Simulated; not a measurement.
# Ionisation potential and electron affinity of NiS2 (pentagonal sheet), part 2 of 2

Wanted: ionisation potential and electron affinity of NiS2 (pentagonal sheet) from density functionals and G0W0.

Density functionals and G0W0, plane waves, PAW, Coulomb interaction cut off across the vacuum. Known limits of the many-body steps: not at the basis limit; coarse mesh for a sheet; no spin polarisation; d states lean on the start.

So far. Step 4 (PBE0, 2×2×1 mesh): The gap stands +2.38 eV against PBE, and the valence top moves to (0.300, 0.000, 0.000). Step 5 (G0W0@PBE, 168 bands, 4×4×1 mesh): The gap on the mesh goes from 0.81 eV to 2.51 eV, a correction of +1.70 eV, though a band edge has moved to another state.

In doubt: one-shot GW on d or f shells is unsure (steps 5, 6, 7, 8), so the values of those runs are not to be relied on.

**6. G0W0@PBE, 422 bands, 4×4×1 mesh**

Level of this step: G0W0 on PBE, plane waves, PAW.

Bands and screening cutoff are moved together, since each hides the error of the other.

File input.yaml:

```yaml
crystal:
  lattice:
    - [5.2194619928, 0.0, 0.0]
    - [0.0, 5.3295523512, 0.0]
    - [0.0, 0.0, 25.5]
  atoms:
    - { symbol: Ni, position: [0.0, 0.0, 0.5] }
    - { symbol: Ni, position: [0.5, 0.5, 0.5] }
    - { symbol: S, position: [0.1173714194, 0.3756028485, 0.4774467022] }
    - { symbol: S, position: [0.8826285806, 0.6243971515, 0.5225532978] }
    - { symbol: S, position: [0.3826285806, 0.8756028485, 0.4774467022] }
    - { symbol: S, position: [0.6173714194, 0.1243971515, 0.5225532978] }
  periodic: [true, true, false]
kpoints:
  mp_grid: { grid: [4, 4, 1] }
hamiltonian:
  xc: pbe
scf:
  occupations: { method: fixed }
gw:
  n_empty_bands: 392
  ecut_chi: 39.0
  qp_bands: [v2, c2]
  qp_kpoints: band_edges
  screening: { model: contour_deformation }
```

On the command line:

```sh
$ dft run input.yaml --threads 8 --pin off --max-ram 17510MiB --backend cpu --events-out ev --progress --plain --runs-dir out
```

Numbers of over 12 decimals in the logs are rounded to 6 here.

The program printed:

```text
[...]
Crystal: 6 atoms, lattice volume = 709.344 Å³
Basis set: ecut = 420 eV, 13853 PW (Γ)
Bands: 36, of which v1, the nominal top of the filled ones, is band 30 counted from 1 (29 counted from 0)
Symmetry: 4 space group operations
[...]
k-points: 9 of 16
[...]
7    32     -4.0814   -22.2270    -2.7397   -25.9739  0.6520    -2.9765    -3.0742  root
     8    29     -6.0404   -39.3231     7.4610   -31.4926  0.5699    -6.4225    -6.4099  root ?
     8    30     -6.0404   -39.3231     7.4610   -31.4926  0.5699    -6.4225    -6.4099  root ?
     8    31     -4.4709   -26.1091    -1.9541   -29.0753  0.6516    -3.3880    -3.4588  root
     8    32     -4.4709   -26.1091    -1.9541   -29.0753  0.6516    -3.3880    -3.4588  root
[key lines of the parts left out:]
SCF converged after 8 iterations
Free energy (F): -15289.247487 eV
Fermi energy:    -5.284847 eV
```

It took 1.8 min on 8 threads of Intel Xeon 6975P-C (Granite Rapids), shared host; peak memory 6.4 GiB; 9.8 min of CPU time.

Numbers from this step:

- bands summed: 422
- plane waves in the screening matrix: 405
- G0W0 gap on the mesh: 2.154 eV
- k of the valence top: 0, 0, 0
- k of the conduction bottom: -0.5, -0.5, 0
- starting gap on the mesh: 0.8139 eV
- least direct G0W0 gap on the computed points: 2.398 eV

Against the run with 4×4×1 mesh, 138 empty bands, screening to 19.5 eV, the gap moves by −0.36 eV.

**7. G0W0@PBE, 874 bands, 4×4×1 mesh**

input.yaml, as its differences from that of step 6:

```diff
@@ -19,5 +19,6 @@
   occupations: { method: fixed }
+  convergence: { dr2_threshold: 1.0e-10 }
 gw:
-  n_empty_bands: 392
-  ecut_chi: 39.0
+  n_empty_bands: 844
+  ecut_chi: 65.0
   qp_bands: [v2, c2]
```

The program printed:

```text
[...]
Crystal: 6 atoms, lattice volume = 709.344 Å³
Basis set: ecut = 420 eV, 13853 PW (Γ)
Bands: 36, of which v1, the nominal top of the filled ones, is band 30 counted from 1 (29 counted from 0)
Symmetry: 4 space group operations
[...]
k-points: 9 of 16
[...]
7    32     -4.0814   -22.2271    -2.8492   -25.9740  0.6443    -3.1125    -3.1836  root
     8    29     -6.0403   -39.3230     7.7345   -31.4926  0.5627    -6.1369    -6.1362  root ?
     8    30     -6.0403   -39.3230     7.7345   -31.4926  0.5627    -6.1369    -6.1362  root ?
     8    31     -4.4709   -26.1091    -2.0091   -29.0753  0.6431    -3.4536    -3.5138  root
     8    32     -4.4709   -26.1091    -2.0091   -29.0753  0.6431    -3.4536    -3.5138  root
[key lines of the parts left out:]
SCF converged after 11 iterations
Free energy (F): -15289.247487 eV
Fermi energy:    -5.284783 eV
```

Elapsed: 4.3 min, on 8 threads; peak memory 13 GiB; 29 min of CPU time.

This step gave:

* bands summed: 874
* plane waves in the screening matrix: 853
* G0W0 gap on the mesh: 1.928 eV
* k of the valence top: 0, 0, 0
* k of the conduction bottom: -0.5, -0.5, 0
* starting gap on the mesh: 0.8139 eV
* least direct G0W0 gap on the computed points: 2.205 eV

Against the run with 4×4×1 mesh, 392 empty bands, screening to 39 eV, the gap moves by −0.23 eV.

**8. G0W0@PBE, 1580 bands, 4×4×1 mesh**

input.yaml, as its differences from that of step 7:

```diff
@@ -19,6 +19,5 @@
   occupations: { method: fixed }
-  convergence: { dr2_threshold: 1.0e-10 }
 gw:
-  n_empty_bands: 844
-  ecut_chi: 65.0
+  n_empty_bands: 1550
+  ecut_chi: 97.5
   qp_bands: [v2, c2]
```

The program printed:

```text
[...]
Crystal: 6 atoms, lattice volume = 709.344 Å³
Basis set: ecut = 420 eV, 13853 PW (Γ)
Bands: 36, of which v1, the nominal top of the filled ones, is band 30 counted from 1 (29 counted from 0)
Symmetry: 4 space group operations
[...]
k-points: 9 of 16
[...]
7    32     -4.0814   -22.2270    -2.9908   -25.9739  0.6401    -3.2780    -3.3253  root
     8    29     -6.0404   -39.3231     7.8067   -31.4926  0.5582    -6.0642    -6.0641  root ?
     8    30     -6.0404   -39.3231     7.8067   -31.4926  0.5582    -6.0642    -6.0641  root ?
     8    31     -4.4709   -26.1091    -2.1260   -29.0753  0.6387    -3.5857    -3.6308  root
     8    32     -4.4709   -26.1091    -2.1260   -29.0753  0.6387    -3.5857    -3.6308  root
[key lines of the parts left out:]
SCF converged after 8 iterations
Free energy (F): -15289.247487 eV
Fermi energy:    -5.284847 eV
```

Run time: 22 min. Hardware: 8 threads; peak memory 15 GiB.

This step gave:

* bands summed: 1580
* plane waves in the screening matrix: 1545
* G0W0 gap on the mesh: 1.802 eV
* k of the valence top: 0, 0, 0
* k of the conduction bottom: -0.5, -0.5, 0
* starting gap on the mesh: 0.8139 eV
* least direct G0W0 gap on the computed points: 2.114 eV

Against the run with 4×4×1 mesh, 844 empty bands, screening to 65 eV, the gap moves by −0.13 eV.

**9. Edges on one scale**

Energies in eV below the vacuum level of the top face. Times are wall times on 8 threads of Intel Xeon 6975P-C (Granite Rapids), shared host, good to a factor of about two.

```csv
level,mesh,ionisation potential,electron affinity,difference,time
PBE,4×4×1,5.28,4.47,0.81,5 s
HSE06,2×2×1,6.34,3.88,2.46,39 s
PBE0,2×2×1,6.71,3.51,3.19,72 s
"G0W0@PBE, 168 bands",4×4×1,6.03,3.52,2.51,25 s
"G0W0@PBE, 422 bands",4×4×1,5.61,3.46,2.15,1.8 min
"G0W0@PBE, 874 bands",4×4×1,5.44,3.51,1.93,4.3 min
"G0W0@PBE, 1580 bands",4×4×1,5.43,3.63,1.80,22 min
```

**10. Summary of results**

```
PBE                                            : IP 5.28 eV, EA 4.47 eV
HSE06                                          : IP 6.34 eV, EA 3.88 eV
PBE0                                           : IP 6.71 eV, EA 3.51 eV
G0W0@PBE, 1580 bands (short of the band limit) : IP 5.43 eV, EA 3.63 eV
estimated G0W0 limit                           : IP 5.42 eV, EA 3.78 eV
known limits                                   : not at the basis limit; coarse mesh for a sheet; no spin polarisation; d states lean on the start
```

**Reading.** From 168 to 1580 bands the ionisation potential grows by −0.60 eV while the gap changes by −0.71 eV. A line in one over the bands estimates limits of 5.42 eV and 3.78 eV; the pair below gives 5.28 eV for the first, so the estimate is still climbing and is likely low. Against PBE, G0W0 at that limit moves the valence edge by −0.14 eV and the conduction edge by +0.70 eV. Absolute G0W0 levels, the valence edge above all, usually converge more slowly with bands than the gap, and all values hold for this one mesh. The mesh in the plane is coarse for a sheet; gap and any exciton binding can still move on denser ones. The runs have no spin polarisation. For a closed low-spin shell that is the natural state; where a d or f shell is open it is a constraint, and the gap is then not the crystal's own. With d states at the gap, one-shot GW leans hard on its start.

[Paths, hosts, dates, memory and timing lines, banners, echoed tables and standing remarks are left out of the program output.]

[Logs are printed without paths, hosts, clocks, repeated set-up lines and the standing remarks that a program may print on its own settings, such as how far it seeks lower states.]

[Runs of the session that timed out or met a known fault of the program may be left out.]

[Cells called generated may have been cut or substituted from an entry of the Crystallography Open Database or the Materials Project.]

[Hosts, paths, dates, database ids (printed as entryN), source tags and the programs' standing remarks are cut or masked in the printed files.]
